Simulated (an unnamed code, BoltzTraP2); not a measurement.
# KAgCl2 (invented, alpha-NaFeO2 type): deformation potentials from strained cells

What does a small strain do to the gap and valleys of KAgCl2 (invented, alpha-NaFeO2 type)? The cell was relaxed beforehand at this level; its volume lies 9.0 % under that of the starting entry.

Calculated with the unnamed code; DFT PBE, scalar-relativistic, plane waves, PAW.

**1. The starting structure**

Symmetry: R-3m, No. 166, trigonal system. The conventional cell has a = 4.257 Å, b = 4.257 Å, c = 20.214 Å, α = 90.00°, β = 90.00°, γ = 120.00°. Nearest to K lie 6 Cl at 3.12 Å. Nearest to Ag lie 6 Cl at 2.85 Å. Cl has 3 Ag at 2.85 Å and 3 K at 3.12 Å nearest. Farther neighbours and most contacts between anions are not listed.

**2. Tight relaxation**

The runs that follow take small differences, which need a base closer to rest than an ordinary relaxation gives.

input.yaml reads:

```yaml
crystal:
  lattice:
    - [2.1284554192, 1.228864151, 6.7379548424]
    - [-2.1284554192, 1.228864151, 6.7379548424]
    - [0.0, -2.4577287766, 6.7379547559]
  atoms:
    - { symbol: K, position: [1.0, 0.0, 0.0] }
    - { symbol: Ag, position: [0.5, 0.5, 0.5] }
    - { symbol: Cl, position: [0.2382238353, 0.2382238353, 0.2382238353] }
    - { symbol: Cl, position: [0.7617761647, 0.7617761647, 0.7617761647] }
kpoints:
  mp_grid: { grid: [6, 6, 6] }
hamiltonian:
  xc: pbe
scf:
  occupations: { method: fixed }
output:
  forces: true
  stress: true
  eigenvalues: true
relax:
  adjacent_minimum: "off"
  f_tol: 0.001
  max_steps: 60
  cell: { stress_tol: 0.01 }
```

On the command line:

```console
> dft run input.yaml --threads 2 --pin off --max-ram 5120MiB --backend cpu --events-out ev --progress --plain --runs-dir out
```

Numbers of over 12 decimals in the logs are rounded to 6 here.

Output:

```text
[...]
cell:  # Å, volume = 105.7903 Å³
    - [2.128960, 1.229156, 6.737829]
    - [-2.128960, 1.229156, 6.737829]
    - [0, -2.458312, 6.737829]
  atoms:
    - { symbol: K, position: [1.0, 0.0, 5.551115123125783e-17] }
    - { symbol: Ag, position: [0.500000, 0.500000, 0.500000] }
    - { symbol: Cl, position: [0.238248, 0.238248, 0.238248] }
    - { symbol: Cl, position: [0.761752, 0.761752, 0.761752] }
[key lines of the parts left out:]
SCF converged after 5 iterations
Free energy (F): -11292.039259 eV
Fermi energy:    4.190744 eV
P = ⅓ Tr σ = 0.0043 GPa (0.043 kbar)
```

Wall time 3.6 s (2 threads of Intel Xeon Platinum 8488C (Sapphire Rapids), shared host); peak memory 0.48 GiB; 6.9 s of CPU time.

Little changed from the start: no atom moved by 0.005 Å and no cell edge by 0.1 %.

This step gave:

* free energy: -11292.0393 eV
* pressure: 0.004289 GPa
* energy per atom: -2823.0098 eV
* volume per atom: 26.45 Å³
* VBM k: -0.5, -0.5, -0.5
* CBM k: 0, 0, 0
* gap on the ground-state mesh: 2.533 eV
* direct gap on the ground-state mesh: 2.636 eV

**3. Effective masses**

The curvature is taken from levels at small steps around each extremum, in 13 directions and at two step lengths.

input.yaml reads:

```yaml
crystal:
  lattice:
    - [2.1289604597, 1.2291557364, 6.7378293871]
    - [-2.1289604597, 1.2291557364, 6.7378293871]
    - [0.0, -2.4583119471, 6.7378293006]
  atoms:
    - { symbol: K, position: [1.0, 0.0, 0.0] }
    - { symbol: Ag, position: [0.5, 0.5, 0.5] }
    - { symbol: Cl, position: [0.2382482572, 0.2382482572, 0.2382482572] }
    - { symbol: Cl, position: [0.7617517428, 0.7617517428, 0.7617517428] }
kpoints:
  mp_grid: { grid: [6, 6, 6] }
hamiltonian:
  xc: pbe
scf:
  occupations: { method: gaussian, width: 0.01 }
  n_extra_bands: 10
output:
  eigenvalues: true
  eigenstates:
    kpoints:
      - [0.0, 0.0, 0.0]
      - [0.002710677, -0.002710677, 0.0]
      - [0.00156501, 0.00156501, -0.00313002]
      - [0.008578871, 0.008578871, 0.008578871]
      - [0.003023367, -0.000810109, -0.002213258]
      - [0.000810109, -0.003023367, 0.002213258]
      - [0.007982916, 0.00414944, 0.006066178]
      - [-0.00414944, -0.007982916, -0.006066178]
      [... 151 more points cut here ...]
checkpoint:
  read: start.run
  write: ck
  compress: false
  write_wavefunctions: false
  write_every: 100000
```

Output:

```text
Warning: checkpoint.read: basis.xc_grid differs: saved 2, current 1 (points along each axis for each point of the dense box; where the key is left out runs that use forces, runs that use the stress, dielectric runs by a finite field, finite-displacement phonons, runs of phonons.displacement_patterns under a GGA or a meta-GGA, phonons by method: dfpt, dielectric runs by the response, runs on support functions, runs on [...]
[...]
--- Band table (eV; the first three rows and the last of 32) ---
  k-point 0: bands = [... 17 lower, 2.9131, 2.9906, 4.0879, 4.0879, 6.7234, 9.5593, 10.8464, 12.0347, ... 6 higher]
  k-point 1: bands = [... 17 lower, 2.9626, 3.0922, 3.9564, 4.0589, 7.4098, 9.9256, 10.8377, 11.5266, ... 6 higher]
  k-point 2: bands = [... 17 lower, 2.9329, 3.0360, 3.8032, 4.0766, 8.4246, 9.9883, 10.8212, 11.8142, ... 6 higher]
  k-point 31: bands = [... 17 lower, 2.6796, 3.0163, 4.1907, 4.1907, 7.6763, 8.9167, 10.3977, 11.7007, ... 6 higher]
[key lines of the parts left out:]
SCF converged after 2 iterations
Free energy (F): -11292.039274 eV
Fermi energy:    5.457087 eV
```

The job ended after 5.4 s (2 threads; peak memory 0.56 GiB; 11 s of CPU time).

This step gave:

```yaml
gap: 2.533 eV
least_direct_gap_at_the_extrema: 2.635 eV
```

Principal masses from central differences at 0.008 and 0.03 1/Å; none where several bands meet, where no mass tensor could be fitted or where the gap at the point is too small for a parabola. Band extrema:

```csv
band,point,k1,k2,k3,valleys in the zone,degeneracy,E - E_VBM (eV),direct gap there (eV),m1 (m_e),m2 (m_e),m3 (m_e),DOS mass of one valley (m_e),conductivity mass (m_e),non-parabolicity (1/eV)
conduction,Γ,0,0,0,1,1,2.533,2.635,0.38,0.38,0.436,0.397,0.397,-
valence,T,-0.5,-0.5,-0.5,1,2,0,3.486,-,-,-,-,-,-
valence,L,0,0,-0.5,3,1,-0.0784,4.694,1.04,3.57,24.6,4.51,2.34,-
```

The refined gap is 2.533 eV, within a few meV of the value on the ground-state mesh.

**4. Strained cell: uniform, +0.5 %**

Uniform scaling of the cell gives the volume potentials and the stiffness against it.

The cell differs from the one that the last finished run ended in (a 7.172 → 7.208 Å, b 7.172 → 7.208 Å, c 7.172 → 7.208 Å).

input.yaml reads:

```yaml
crystal:
  lattice:
    - [2.139605262, 1.235301515, 6.7715185341]
    - [-2.139605262, 1.235301515, 6.7715185341]
    - [0.0, -2.4706035069, 6.7715184471]
  atoms:
    - { symbol: K, position: [1.0, 0.0, 0.0] }
    - { symbol: Ag, position: [0.5, 0.5, 0.5] }
    - { symbol: Cl, position: [0.2382482572, 0.2382482572, 0.2382482572] }
    - { symbol: Cl, position: [0.7617517428, 0.7617517428, 0.7617517428] }
kpoints:
  mp_grid: { grid: [6, 6, 6] }
hamiltonian:
  xc: pbe
scf:
  occupations: { method: gaussian, width: 0.01 }
  n_extra_bands: 8
output:
  forces: true
  stress: true
  eigenvalues: true
  eigenstates: { kpoints: [[0.0, 0.0, 0.0], [0.5, 0.5, 0.5]] }
  write_potential: true
  volumetric_format: npy
relax:
  adjacent_minimum: "off"
  f_tol: 0.002
  max_steps: 30
```

Output:

```text
[...]
--- Relaxed structure (2 steps of the walk, 2 accepted, 0 SCFs on fresh bases) ---
  F+E_penalty+E_count = -11292.03737102 eV   max|allowed force component| = 1.698e-4 eV/Å
  atoms:
    - { symbol: K, position: [1.0, 5.551115123125783e-17, 0.0] }
    - { symbol: Ag, position: [0.5, 0.5, 0.5] }
    - { symbol: Cl, position: [0.238138, 0.238138, 0.238138] }
    - { symbol: Cl, position: [0.761862, 0.761862, 0.761862] }
[key lines of the parts left out:]
SCF converged after 5 iterations
Free energy (F): -11292.037371 eV
Fermi energy:    5.278540 eV
P = ⅓ Tr σ = -0.3786 GPa (-3.786 kbar)
```

Wall time 3.6 s (2 threads); peak memory 0.49 GiB; 6.8 s of CPU time.

No atom moved by 0.005 Å in the relaxation.

From the run's Fermi level; bands 1 to 21 are filled. Levels at the listed points:

```csv
k1,k2,k3,band 19 (eV),band 20 (eV),band 21 (eV),band 22 (eV),band 23 (eV),band 24 (eV)
0,0,0,-2.437,-1.356,-1.356,1.258,4.12,5.373
0.5,0.5,0.5,-2.412,-1.258,-1.258,2.193,3.452,4.963
```

The pressure is -0.38 GPa.

**5. Strained cell: uniform, -0.5 %**

The opposite sign, so that central differences cancel the even orders.

The cell differs from the one that the last finished run ended in (a 7.208 → 7.136 Å, b 7.208 → 7.136 Å, c 7.208 → 7.136 Å).

Changes to input.yaml since step 4:

```diff
@@ -2,5 +2,5 @@
   lattice:
-    - [2.139605262, 1.235301515, 6.7715185341]
-    - [-2.139605262, 1.235301515, 6.7715185341]
-    - [0.0, -2.4706035069, 6.7715184471]
+    - [2.1183156574, 1.2230099577, 6.7041402402]
+    - [-2.1183156574, 1.2230099577, 6.7041402402]
+    - [0.0, -2.4460203874, 6.7041401541]
   atoms:
```

Output:

```text
[...]
Crystal: 4 atoms, lattice volume = 104.211 Å³
Basis set: ecut = 420 eV, 2027 PW (Γ), FFT grids on a1−a2, a2, −a2+a3, exchange–correlation on 60×96×60 points (8 copies of the dense FFT grid, shifted against one another)
Bands: 29, of which v1, the nominal top of the filled ones, is band 21 counted from 1 (20 counted from 0)
Symmetry: 12 space group operations
[...]
--- Relaxed structure (2 steps of the walk, 2 accepted, 0 SCFs on fresh bases) ---
  F+E_penalty+E_count = -11292.03720745 eV   max|allowed force component| = 8.221e-4 eV/Å
  atoms:
    - { symbol: K, position: [1.0, 5.551115123125783e-17, 0.0] }
    - { symbol: Ag, position: [0.500000, 0.500000, 0.500000] }
    - { symbol: Cl, position: [0.238364, 0.238364, 0.238364] }
    - { symbol: Cl, position: [0.761636, 0.761636, 0.761636] }
[key lines of the parts left out:]
SCF converged after 5 iterations
Free energy (F): -11292.037207 eV
Fermi energy:    5.639461 eV
P = ⅓ Tr σ = 0.4188 GPa (4.188 kbar)
```

Run time: 3.7 s. Hardware: 2 threads; peak memory 0.48 GiB; 6.9 s of CPU time.

Hardly anything moved in the relaxation; the energy changed by under 0.2 meV an atom.

From the run's Fermi level; bands 1 to 21 are filled. Levels at the listed points:

```csv
k1,k2,k3,band 19 (eV),band 20 (eV),band 21 (eV),band 22 (eV),band 23 (eV),band 24 (eV)
0,0,0,-2.497,-1.383,-1.383,1.275,4.084,5.404
0.5,0.5,0.5,-2.471,-1.275,-1.275,2.246,3.466,4.919
```

The pressure is 0.42 GPa.

**6. Strained cell: along x, +0.5 %**

A stretch along x gives the potentials and stresses for that axis.

The cell differs from the one that the last finished run ended in (a 7.136 → 7.175 Å, b 7.136 → 7.175 Å, c 7.136 → 7.172 Å).

Changes to input.yaml since step 5:

```diff
@@ -2,5 +2,5 @@
   lattice:
-    - [2.1183156574, 1.2230099577, 6.7041402402]
-    - [-2.1183156574, 1.2230099577, 6.7041402402]
-    - [0.0, -2.4460203874, 6.7041401541]
+    - [2.139605262, 1.2291557364, 6.7378293871]
+    - [-2.139605262, 1.2291557364, 6.7378293871]
+    - [0.0, -2.4583119471, 6.7378293006]
   atoms:
```

Output:

```text
[...]
Crystal: 4 atoms, lattice volume = 106.319 Å³
Basis set: ecut = 420 eV, 2063 PW (Γ), FFT grids on a1−a2, a2, −a2+a3, exchange–correlation on 60×96×60 points (8 copies of the dense FFT grid, shifted against one another)
Bands: 29, of which v1, the nominal top of the filled ones, is band 21 counted from 1 (20 counted from 0)
Symmetry: 4 space group operations
[...]
--- Relaxed structure (3 steps of the walk, 3 accepted, 0 SCFs on fresh bases) ---
  F+E_penalty+E_count = -11292.03903555 eV   max|allowed force component| = 6.701e-4 eV/Å
  atoms:
    - { symbol: K, position: [1.000000, 0.0, -5.551115123125783e-17] }
    - { symbol: Ag, position: [0.500000, 0.500000, 0.500000] }
    - { symbol: Cl, position: [0.239377, 0.239377, 0.235798] }
    - { symbol: Cl, position: [0.760623, 0.760623, 0.764202] }
[key lines of the parts left out:]
SCF converged after 6 iterations
Free energy (F): -11292.039036 eV
Fermi energy:    5.401540 eV
P = ⅓ Tr σ = -0.1288 GPa (-1.288 kbar)
```

Wall time 10 s (2 threads); peak memory 0.54 GiB.

Step by step:

```csv
step,energy less that of the first step (eV),largest force component (eV/Å)
1,0.0000,0.0083
2,0.0000,0.0063
3,-0.0001,0.0007
```

The run keeps the 4 symmetry operations that it works with, so distortions that break them were not tested.

The relaxed structure:

```xyz
4
Lattice="2.1396 1.2292 6.7378 -2.1396 1.2292 6.7378 0.0000 -2.4583 6.7378" Properties=species:S:1:pos:R:3 pbc="T T T"
K     2.1396    1.2292    6.7378
Ag    0.0000    0.0000   10.1067
Cl    0.0000    0.0088    4.8145
Cl    0.0000   -0.0088   15.3990
```

From the run's Fermi level; bands 1 to 21 are filled. Levels at the listed points:

```csv
k1,k2,k3,band 19 (eV),band 20 (eV),band 21 (eV),band 22 (eV),band 23 (eV),band 24 (eV)
0,0,0,-2.462,-1.383,-1.358,1.257,4.1,5.392
0.5,0.5,0.5,-2.437,-1.282,-1.257,2.204,3.453,4.95
```

First to last step the energy falls by 0.000 eV; the largest move, 0.009 Å, is that of Cl3 and 1 other atom alike.

**7. Strained cell: along x, -0.5 %**

The opposite sign, so that central differences cancel the even orders.

The cell differs from the one that the last finished run ended in (γ 34.7 → 34.4°; other edges change by under 0.2 %).

Changes to input.yaml since step 6:

```diff
@@ -2,4 +2,4 @@
   lattice:
-    - [2.139605262, 1.2291557364, 6.7378293871]
-    - [-2.139605262, 1.2291557364, 6.7378293871]
+    - [2.1183156574, 1.2291557364, 6.7378293871]
+    - [-2.1183156574, 1.2291557364, 6.7378293871]
     - [0.0, -2.4583119471, 6.7378293006]
```

Output:

```text
[...]
Crystal: 4 atoms, lattice volume = 105.261 Å³
Basis set: ecut = 420 eV, 2055 PW (Γ), FFT grids on a1−a2, a2, −a2+a3, exchange–correlation on 60×96×60 points (8 copies of the dense FFT grid, shifted against one another)
Bands: 29, of which v1, the nominal top of the filled ones, is band 21 counted from 1 (20 counted from 0)
Symmetry: 4 space group operations
[...]
--- Relaxed structure (3 steps of the walk, 3 accepted, 0 SCFs on fresh bases) ---
  F+E_penalty+E_count = -11292.03898302 eV   max|allowed force component| = 7.302e-5 eV/Å
  atoms:
    - { symbol: K, position: [1.000000, -5.551115123125783e-17, -1.1102230246251565e-16] }
    - { symbol: Ag, position: [0.500000, 0.500000, 0.500000] }
    - { symbol: Cl, position: [0.237161, 0.237161, 0.240590] }
    - { symbol: Cl, position: [0.762839, 0.762839, 0.759410] }
[key lines of the parts left out:]
SCF converged after 5 iterations
Free energy (F): -11292.038983 eV
Fermi energy:    5.526355 eV
P = ⅓ Tr σ = 0.1439 GPa (1.439 kbar)
```

It took 9.7 s on 2 threads; peak memory 0.54 GiB.

The steps of the relaxation:

```csv
step,energy less that of the first step (eV),largest force component (eV/Å)
1,0.0000,0.0082
2,0.0000,0.0061
3,-0.0001,0.0001
```

Forces are held to the 4 operations that the run works with; a distortion that breaks them can't arise in this run.

The relaxed structure:

```
K Ag Cl
1.0
     2.11832    1.22916    6.73783
    -2.11832    1.22916    6.73783
     0.00000   -2.45831    6.73783
K Ag Cl
1 1 2
Direct
  0.00000 0.00000 0.00000
  0.50000 0.50000 0.50000
  0.23716 0.23716 0.24059
  0.76284 0.76284 0.75941
```

From the run's Fermi level; bands 1 to 21 are filled. Levels at the listed points:

```csv
k1,k2,k3,band 19 (eV),band 20 (eV),band 21 (eV),band 22 (eV),band 23 (eV),band 24 (eV)
0,0,0,-2.484,-1.393,-1.368,1.264,4.091,5.373
0.5,0.5,0.5,-2.458,-1.289,-1.264,2.223,3.453,4.916
```

(Part 1 of 2 ends here.)

[Launcher and loader lines and one remark on files are left out of these logs.]

[Logs are printed without paths, hosts, clocks, repeated set-up lines and the standing remarks that a program may print on its own settings, such as how far it seeks lower states.]

[Hosts, paths, dates, database ids (printed as entryN), source tags and the programs' standing remarks are cut or masked in the printed files.]
